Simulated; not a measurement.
## Be (Im-3m, 1 atom in the cell): from the cell to its phonons

Aim: the vibrations of Be (Im-3m, 1 atom in the cell), their spectra, and whether the structure is stable.

Calculated with an electronic-structure code; DFT PBEsol, scalar-relativistic, plane waves, PAW.

This is not the structure that Be takes at ambient pressure and room temperature (hexagonal, No. 194); it is a model or a phase of other conditions.

## Step 1: The starting structure

Symmetry: Im-3m, No. 229, cubic system. Conventional cell: a = 2.506 Å, b = 2.506 Å, c = 2.506 Å, α = 90.00°, β = 90.00°, γ = 90.00°. Nearest to Be lie 8 Be at 2.17 Å.

Structure file:

```cif
data_structure
_symmetry_space_group_name_H-M 'Im-3m'
_symmetry_Int_Tables_number 229
_cell_length_a 2.5062
_cell_length_b 2.5062
_cell_length_c 2.5062
_cell_angle_alpha 90.000
_cell_angle_beta 90.000
_cell_angle_gamma 90.000
_cell_volume 15.74
loop_
_atom_site_label
_atom_site_type_symbol
_atom_site_symmetry_multiplicity
_atom_site_Wyckoff_symbol
_atom_site_fract_x
_atom_site_fract_y
_atom_site_fract_z
_atom_site_occupancy
Be1 Be 2 a 0.00000 0.00000 0.00000 1
```

## Step 2: Relaxation

Harmonic phonons are second derivatives at a point where the forces vanish, and they are wanted at zero stress, so atoms and cell are relaxed first.

input.yaml reads:

```yaml
crystal:
  lattice:
    - [-1.2531209513, 1.2531209513, 1.2531209513]
    - [1.2531209513, -1.2531209513, 1.2531209513]
    - [1.2531209513, 1.2531209513, -1.2531209513]
  atoms:
    - { symbol: Be, position: [0.0, 0.0, 0.0] }
kpoints:
  mp_grid: { grid: [24, 24, 24] }
hamiltonian:
  xc: pbesol
scf:
  occupations: { method: gaussian, width: 0.1 }
output:
  forces: true
  stress: true
  eigenvalues: true
relax:
  adjacent_minimum: "off"
  f_tol: 0.005
  max_steps: 80
  cell: { stress_tol: 0.05 }
```

Run with:

```console
> dft run input.yaml --threads 4 --pin off --max-ram 7168MiB --backend cpu --events-out ev --progress --plain --runs-dir out
```

Numbers of over 12 decimals in the logs are rounded to 6 here.

The program printed:

```text
Engine: dft, aarch64-unknown-linux-gnu
Pseudopotentials: kind: paw
Pseudopotential: Be, paw, valence charge 2, recommended cutoff 420 eV (normal), Be.paw
Functional definition: PBEsol
  exchange = pbesol_x
  correlation = pbesol_c
Crystal: 1 atoms, lattice volume = 7.871 Å³
Basis set: ecut = 420 eV, 141 PW (Γ), exchange–correlation on 30×30×30 points (8 copies of the dense FFT grid, shifted against one another)
Bands: 5, of which v1, the nominal top of the filled ones, is band 1 counted from 1 (0 counted from 0)
Symmetry: 48 space group operations
Space group: Im-3m (ITA 229), of the structure as read, at distance tolerance 2.0e-5 Å
k-points: 413 of 13824
Non-local potential: Be, projectors of the file, l = 0: 2, l = 1: 2, l = 2: 1
PAW form: soft (Blöchl's): semilocal exchange-correlation on the pseudo side does not see the compensation charge
PAW frozen core: Be, regenerated for the run's functional, and the local potential with it (the file was generated under x = pbe(κ = 0.804, μ = 0.219515), c = pbe(β = 0.066725))
PAW one-centre angular grid: Be, 110 points (default); XC on 64 Gauss nodes
Initial density: superposition of atomic densities (neutral atoms: chi_scale 0, normalization atom), corrected by the library's trained network
Initial wavefunctions: pseudopotential atomic-orbital guess
Functional: x = pbesol(κ = 0.804, μ = 0.123457), c = pbesol(β = 0.046)
SCF iter   1: F=—  HF=-90.251048 eV  |F-HF|=—  |Δ(HF+E_count)|=         —  Δρ=6.64e-4  dr2=1.93e-5  ethr=1.77e-3  ⟨swp⟩=4.7  Hψ=19097  notcnv=0
preconditioner: auto → none  [metal: Δε(μ)=0.044 eV  Ē_g=18.941 eV  σ=0.100 eV  W_gap=0.24  n_scr=0 (ndim 8)  ℏωp=18.7 eV  f_vac=0.000  D(μ)=0.19/eV (n_scr^D=0)]
SCF iter   2: F=—  HF=-90.251046 eV  |F-HF|=—  |Δ(HF+E_count)|=   1.45e-6  Δρ=3.08e-4  dr2=3.95e-6  ethr=9.66e-7  ⟨swp⟩=1.9  Hψ=5725  notcnv=0
iter 3 did not close the SCF: its close was put off for the readings that it lacked (scf_convergence_deferred on its scf_iter line)
SCF iter   3: F=-90.251025 eV  HF=-90.251025 eV  |F-HF|=3.18e-9  |Δ(HF+E_count)|=   2.09e-5  Δρ=1.54e-5  dr2=1.14e-8  ethr=1.97e-7  ⟨swp⟩=2.0  Hψ=2620  notcnv=0
iter 4 did not close the SCF: its close was put off for the readings that it lacked (scf_convergence_deferred on its scf_iter line)
SCF iter   4: F=-90.251025 eV  HF=-90.251025 eV  |F-HF|=1.04e-10  |Δ(HF+E_count)|=   3.01e-9  Δρ=9.36e-7  dr2=2.48e-11  ethr=5.68e-10  ⟨swp⟩=1.0  Hψ=2210  notcnv=0
iter 5 did not close the SCF: its close was put off for the readings that it lacked (scf_convergence_deferred on its scf_iter line)
SCF iter   5: F=-90.251025 eV  HF=-90.251025 eV  |F-HF|=2.13e-13  |Δ(HF+E_count)|=  9.95e-11  Δρ=1.64e-7  dr2=4.96e-13  ethr=1.24e-12  ⟨swp⟩=2.0  Hψ=2623  notcnv=0
SCF iter   6: F=-90.251025 eV  HF=-90.251025 eV  |F-HF|=2.84e-14  |Δ(HF+E_count)|=  2.70e-13  Δρ=2.19e-9  dr2=1.07e-16  ethr=1.00e-12  ⟨swp⟩=1.0  Hψ=5100  notcnv=0
SCF 1 converged in 6 iterations: F = -90.251025 eV  dr2 = 1.07e-16
  greatest PAW one-centre occupation: 0.348 electrons in one spin orbital (limit 2), on the Be atom at site 0 (counted from 0), in its partial waves of l = 0
relax step   1: F+E_penalty+E_count = -90.25102518 eV  Δ(F+E_penalty+E_count) = +0.000e0 eV  max|allowed force component| = 0.000e0 eV/Å  Δτ_max = 0.0000 Å  P = -1.951 GPa  Ω = 7.871 Å³  (6 SCF iters, dr2 threshold 1.00e-7 eV, accepted)
Crystal: 1 atoms, lattice volume = 7.804 Å³
Initial density: handed on by an earlier stage of this run
Initial wavefunctions: those handed on with the density
iter 1 solved again at ethr=2.84e-8 eV; its pass at ethr=3.10e-3 eV (dr2=5.68e-7 eV) is discarded
SCF iter   1: F=—  HF=-90.251596 eV  |F-HF|=—  |Δ(HF+E_count)|=         —  Δρ=1.73e-4  dr2=5.71e-7  ethr=2.84e-8  ⟨swp⟩=2.5  Hψ=21237  notcnv=0
preconditioner: auto → none  [metal: Δε(μ)=0.045 eV  Ē_g=19.054 eV  σ=0.100 eV  W_gap=0.25  n_scr=0 (ndim 8)  ℏωp=18.8 eV  f_vac=0.000  D(μ)=0.19/eV (n_scr^D=0)]
SCF iter   2: F=—  HF=-90.251634 eV  |F-HF|=—  |Δ(HF+E_count)|=   3.71e-5  Δρ=8.74e-5  dr2=1.44e-7  ethr=2.84e-8  ⟨swp⟩=1.0  Hψ=2065  notcnv=0
SCF iter   3: F=-90.251634 eV  HF=-90.251634 eV  |F-HF|=1.10e-11  |Δ(HF+E_count)|=   5.75e-9  Δρ=7.39e-7  dr2=1.30e-11  ethr=5.00e-9  ⟨swp⟩=4.0  Hψ=10433  notcnv=0
SCF 2 converged in 3 iterations: F = -90.251634 eV  dr2 = 1.30e-11
  greatest PAW one-centre occupation: 0.350 electrons in one spin orbital (limit 2), on the Be atom at site 0 (counted from 0), in its partial waves of l = 0
relax step   2: F+E_penalty+E_count = -90.25163362 eV  Δ(F+E_penalty+E_count) = -6.084e-4 eV  max|allowed force component| = 0.000e0 eV/Å  Δτ_max = 0.0000 Å  P = -0.923 GPa  Ω = 7.804 Å³  energy of the carried Pulay correction = +8.748e-6 eV  (3 SCF iters, dr2 threshold 1.00e-7 eV, accepted)
Crystal: 1 atoms, lattice volume = 7.745 Å³
iter 1 solved again at ethr=2.25e-8 eV; its pass at ethr=3.10e-3 eV (dr2=4.50e-7 eV) is discarded
SCF iter   1: F=—  HF=-90.251772 eV  |F-HF|=—  |Δ(HF+E_count)|=         —  Δρ=1.56e-4  dr2=4.54e-7  ethr=2.25e-8  ⟨swp⟩=2.5  Hψ=21217  notcnv=0
preconditioner: auto → none  [metal: Δε(μ)=0.047 eV  Ē_g=19.156 eV  σ=0.100 eV  W_gap=0.26  n_scr=0 (ndim 8)  ℏωp=18.9 eV  f_vac=0.000  D(μ)=0.19/eV (n_scr^D=0)]
SCF iter   2: F=—  HF=-90.251809 eV  |F-HF|=—  |Δ(HF+E_count)|=   3.69e-5  Δρ=7.87e-5  dr2=1.15e-7  ethr=2.25e-8  ⟨swp⟩=1.0  Hψ=2065  notcnv=0
SCF iter   3: F=-90.251809 eV  HF=-90.251809 eV  |F-HF|=7.93e-12  |Δ(HF+E_count)|=   9.16e-9  Δρ=6.67e-7  dr2=1.14e-11  ethr=5.00e-9  ⟨swp⟩=3.9  Hψ=10166  notcnv=0
SCF 3 converged in 3 iterations: F = -90.251809 eV  dr2 = 1.14e-11
  greatest PAW one-centre occupation: 0.352 electrons in one spin orbital (limit 2), on the Be atom at site 0 (counted from 0), in its partial waves of l = 0
relax step   3: F+E_penalty+E_count = -90.25180923 eV  Δ(F+E_penalty+E_count) = -1.756e-4 eV  max|allowed force component| = 0.000e0 eV/Å  Δτ_max = 0.0000 Å  P = +0.017 GPa  Ω = 7.745 Å³  energy of the carried Pulay correction = +1.655e-5 eV  (3 SCF iters, dr2 threshold 1.00e-7 eV, accepted)
Initial wavefunctions: pseudopotential atomic-orbital guess (no wavefunctions were taken with the density)
iter 1 solved again at ethr=1.14e-10 eV; its pass at ethr=3.10e-3 eV (dr2=2.28e-9 eV) is discarded
SCF iter   1: F=—  HF=-90.251758 eV  |F-HF|=—  |Δ(HF+E_count)|=         —  Δρ=8.94e-6  dr2=5.82e-10  ethr=1.14e-10  ⟨swp⟩=3.2  Hψ=26057  notcnv=0
SCF iter   2: F=—  HF=-90.251795 eV  |F-HF|=—  |Δ(HF+E_count)|=   3.69e-5  Δρ=4.37e-6  dr2=1.44e-10  ethr=2.91e-11  ⟨swp⟩=2.0  Hψ=2484  notcnv=0
SCF iter   3: F=-90.251795 eV  HF=-90.251795 eV  |F-HF|=2.42e-13  |Δ(HF+E_count)|=  2.96e-10  Δρ=3.62e-7  dr2=3.45e-12  ethr=1.00e-12  ⟨swp⟩=2.8  Hψ=6003  notcnv=0
SCF 4 converged in 3 iterations: F = -90.251795 eV  dr2 = 3.45e-12
relax step   4: F+E_penalty+E_count = -90.25179507 eV  Δ(F+E_penalty+E_count) = +1.416e-5 eV  max|allowed force component| = 0.000e0 eV/Å  Δτ_max = 0.0000 Å  P = +0.013 GPa  Ω = 7.745 Å³  stress off target by 1.31e-2 GPa  SCF on the basis re-selected at this cell (its energy is not comparable with the rows above)  (3 SCF iters)
basis re-selected at this cell: Δ(F+E_penalty+E_count) = +1.416e-5 eV, ΔP = -0.004 GPa vs the last step (what re-selecting the basis moved, of the pressure what is left beyond the Pulay correction that the steps carried, after the strain that the cell walked since its last selection, with what the two solves' SCF thresholds leave and, on support functions, any second-order correction that the steps lacked; it is no measure of the basis error at this ecutwfc). This SCF's stress stands 1.31e-2 GPa from its target on what of the cell is left free (relax.cell.stress_tol is 5.00e-2 GPa) and its largest allowed force component is 0.00e0 eV/Å (relax.f_tol is 5.00e-3 eV/Å): [rest of the remark cut]
SCF converged after 3 iterations
Free energy (F): -90.251795 eV
Harris-Foulkes:  -90.251795 eV  (|F-HF|=2.42e-13)
Internal energy: -90.250834 eV  (E = F + TS)
E sigma→0 (E₀):  -90.251314 eV
Entropy (-TS):   -0.000961 eV (-0.961 meV/atom)
Fermi energy:    9.265535 eV
--- Per-component energies (eV) ---
  E_band       = 6.449187
  E_kinetic    = 21.442361
  E_local      = 3.038366  (includes V_loc(G=0)·N_el)
  E_nonlocal   = 4.306627
  E_hartree    = 0.021034
  E_xc         = -19.805219
  E_vxc        = -21.027104  (∫ρ·V_xc dr)
  E_paw        = -57.219950  (= ΣΔE_a)
  E_vpaw       = -1.353131  (= ΣTr[D̂ρ^β])
  E_aug_tail   = -0.000001  (compensation charges beyond the density's cutoff)
  E_ewald      = -42.043584
  E_core_change = 0.009531  (= ΣΔE_core)
  E_smearing   = -0.000961  (= −TS)
  E_closure    = 0.000000  (closes the sum)
  Σ components = -90.251795   (vs F -90.251795, Δ=0.00e0)
--- Forces (eV/Å), atoms counted from 1 ---
  atom   1  Be    -0.00000000     0.00000000    -0.00000000
  max |Σ_I F_I| component: 7.45e-33 eV/Å
--- Stress (GPa, compression-positive) ---
        0.013137       0.000000      -0.000000
        0.000000       0.013137      -0.000000
       -0.000000      -0.000000       0.013137
  P = ⅓ Tr σ = 0.0131 GPa (0.131 kbar)
--- Band table (eV; the first three rows and the last of 413) ---
  k-point 0: bands = ["-3.1497", "28.7653", "28.7653", "28.7653", "40.1056"]
  k-point 1: bands = ["-3.0886", "28.4606", "28.5071", "28.6920", "39.2568"]
  k-point 2: bands = ["-2.9055", "27.5227", "27.8314", "28.4750", "37.4726"]
  k-point 412: bands = ["13.1619", "13.1619", "13.1619", "19.0412", "19.0412"]
--- Relaxed structure (3 steps of the walk, 3 accepted, 1 SCFs on fresh bases) ---
  F+E_penalty+E_count = -90.25179507 eV   max|allowed force component| = 0.000e0 eV/Å   (the final SCF, on the basis selected at the relaxed cell)
  cell:  # Å, volume = 7.7454 Å³
    - [-1.246413, 1.246413, 1.246413]
    - [1.246413, -1.246413, 1.246413]
    - [1.246413, 1.246413, -1.246413]
  atoms:
    - { symbol: Be, position: [0.0, 0.0, 0.0] }
```

The job ended after 2.1 s (4 threads of Arm Neoverse V1, shared host; peak memory 0.29 GiB).

The steps of the relaxation:

```csv
step,energy less that of the first step (eV),largest force component (eV/Å),pressure (GPa),volume (Å³)
1,0.0000,0.0000,-1.95,7.87
2,-0.0006,0.0000,-0.92,7.80
3,-0.0008,0.0000,0.02,7.75
4*,-0.0008,0.0000,0.01,7.75
```

Relaxation steps marked * repeat the geometry before them on a plane-wave basis chosen anew for their cell, so energy and pressure can jump there.

```csv
"conventional cell, symmetrised",before,after,change
a (Å),2.506,2.493,-0.5 %
b (Å),2.506,2.493,-0.5 %
c (Å),2.506,2.493,-0.5 %
volume (Å³/atom),7.87,7.75,-1.6 %
```

The relaxed structure:

```
Be
1.0
    -1.24641    1.24641    1.24641
     1.24641   -1.24641    1.24641
     1.24641    1.24641   -1.24641
Be
1
Direct
  0.00000 0.00000 0.00000
```

Numbers from this step:

| Item | Value |
| --- | --- |
| pressure | 0.01314 GPa |
| volume per atom | 7.745 Å³ |
| gap on the k-mesh | 0 eV |

In this step the volume went from 7.87 to 7.75 Å³/atom.

## Step 3: Relaxing to small forces for the phonons

Phonons need a cell at rest on their own settings, so the relaxation is repeated with tight tolerances on forces and stress on the k mesh and occupations of the first response run.

input.yaml, the sections that differ from step 2:

```yaml
crystal:
  lattice:
    - [-1.2464130335, 1.2464130335, 1.2464130335]
    - [1.2464130335, -1.2464130335, 1.2464130335]
    - [1.2464130335, 1.2464130335, -1.2464130335]
  atoms:
    - { symbol: Be, position: [0.0, 0.0, 0.0] }
scf:
  occupations: { method: methfessel_paxton, width: 0.15 }
relax:
  adjacent_minimum: "off"
  f_tol: 0.001
  max_steps: 60
  cell: { stress_tol: 0.01 }
# kpoints, hamiltonian, output: as in step 2
```

The program printed:

```text
[...]
Crystal: 1 atoms, lattice volume = 7.745 Å³
Basis set: ecut = 420 eV, 141 PW (Γ), exchange–correlation on 30×30×30 points (8 copies of the dense FFT grid, shifted against one another)
Bands: 5, of which v1, the nominal top of the filled ones, is band 1 counted from 1 (0 counted from 0)
Symmetry: 48 space group operations
[...]
k-points: 413 of 13824
[...]
P = ⅓ Tr σ = -0.0014 GPa (-0.014 kbar)
--- Band table (eV; the first three rows and the last of 413) ---
[...]
--- Relaxed structure (1 steps of the walk, 1 accepted, 1 SCFs on fresh bases) ---
[...]
cell:  # Å, volume = 7.7454 Å³
    - [-1.2464130335, 1.2464130335, 1.2464130335]
    - [1.2464130335, -1.2464130335, 1.2464130335]
    - [1.2464130335, 1.2464130335, -1.2464130335]
  atoms:
    - { symbol: Be, position: [0.0, 0.0, 0.0] }
[key lines of the parts left out:]
SCF converged after 4 iterations
Free energy (F): -90.251384 eV
Fermi energy:    9.271885 eV
```

Elapsed: 1.3 s, on 4 threads; peak memory 0.28 GiB.

Little changed from the start: no atom moved by 0.005 Å and no cell edge by 0.1 %.

This step gave:

```yaml
pressure: -0.001433 GPa
```

The forces vanish by symmetry and the pressure is -0.001 GPa, within the tolerances set. The cell now holds 7.75 Å³/atom.

(Continued in part 2 of 2.)

[Logs are printed without paths, hosts, clocks, repeated set-up lines and the standing remarks that a program may print on its own settings, such as how far it seeks lower states.]

[Hosts, paths, dates, database ids (printed as entryN), source tags and the programs' standing remarks are cut or masked in the printed files.]
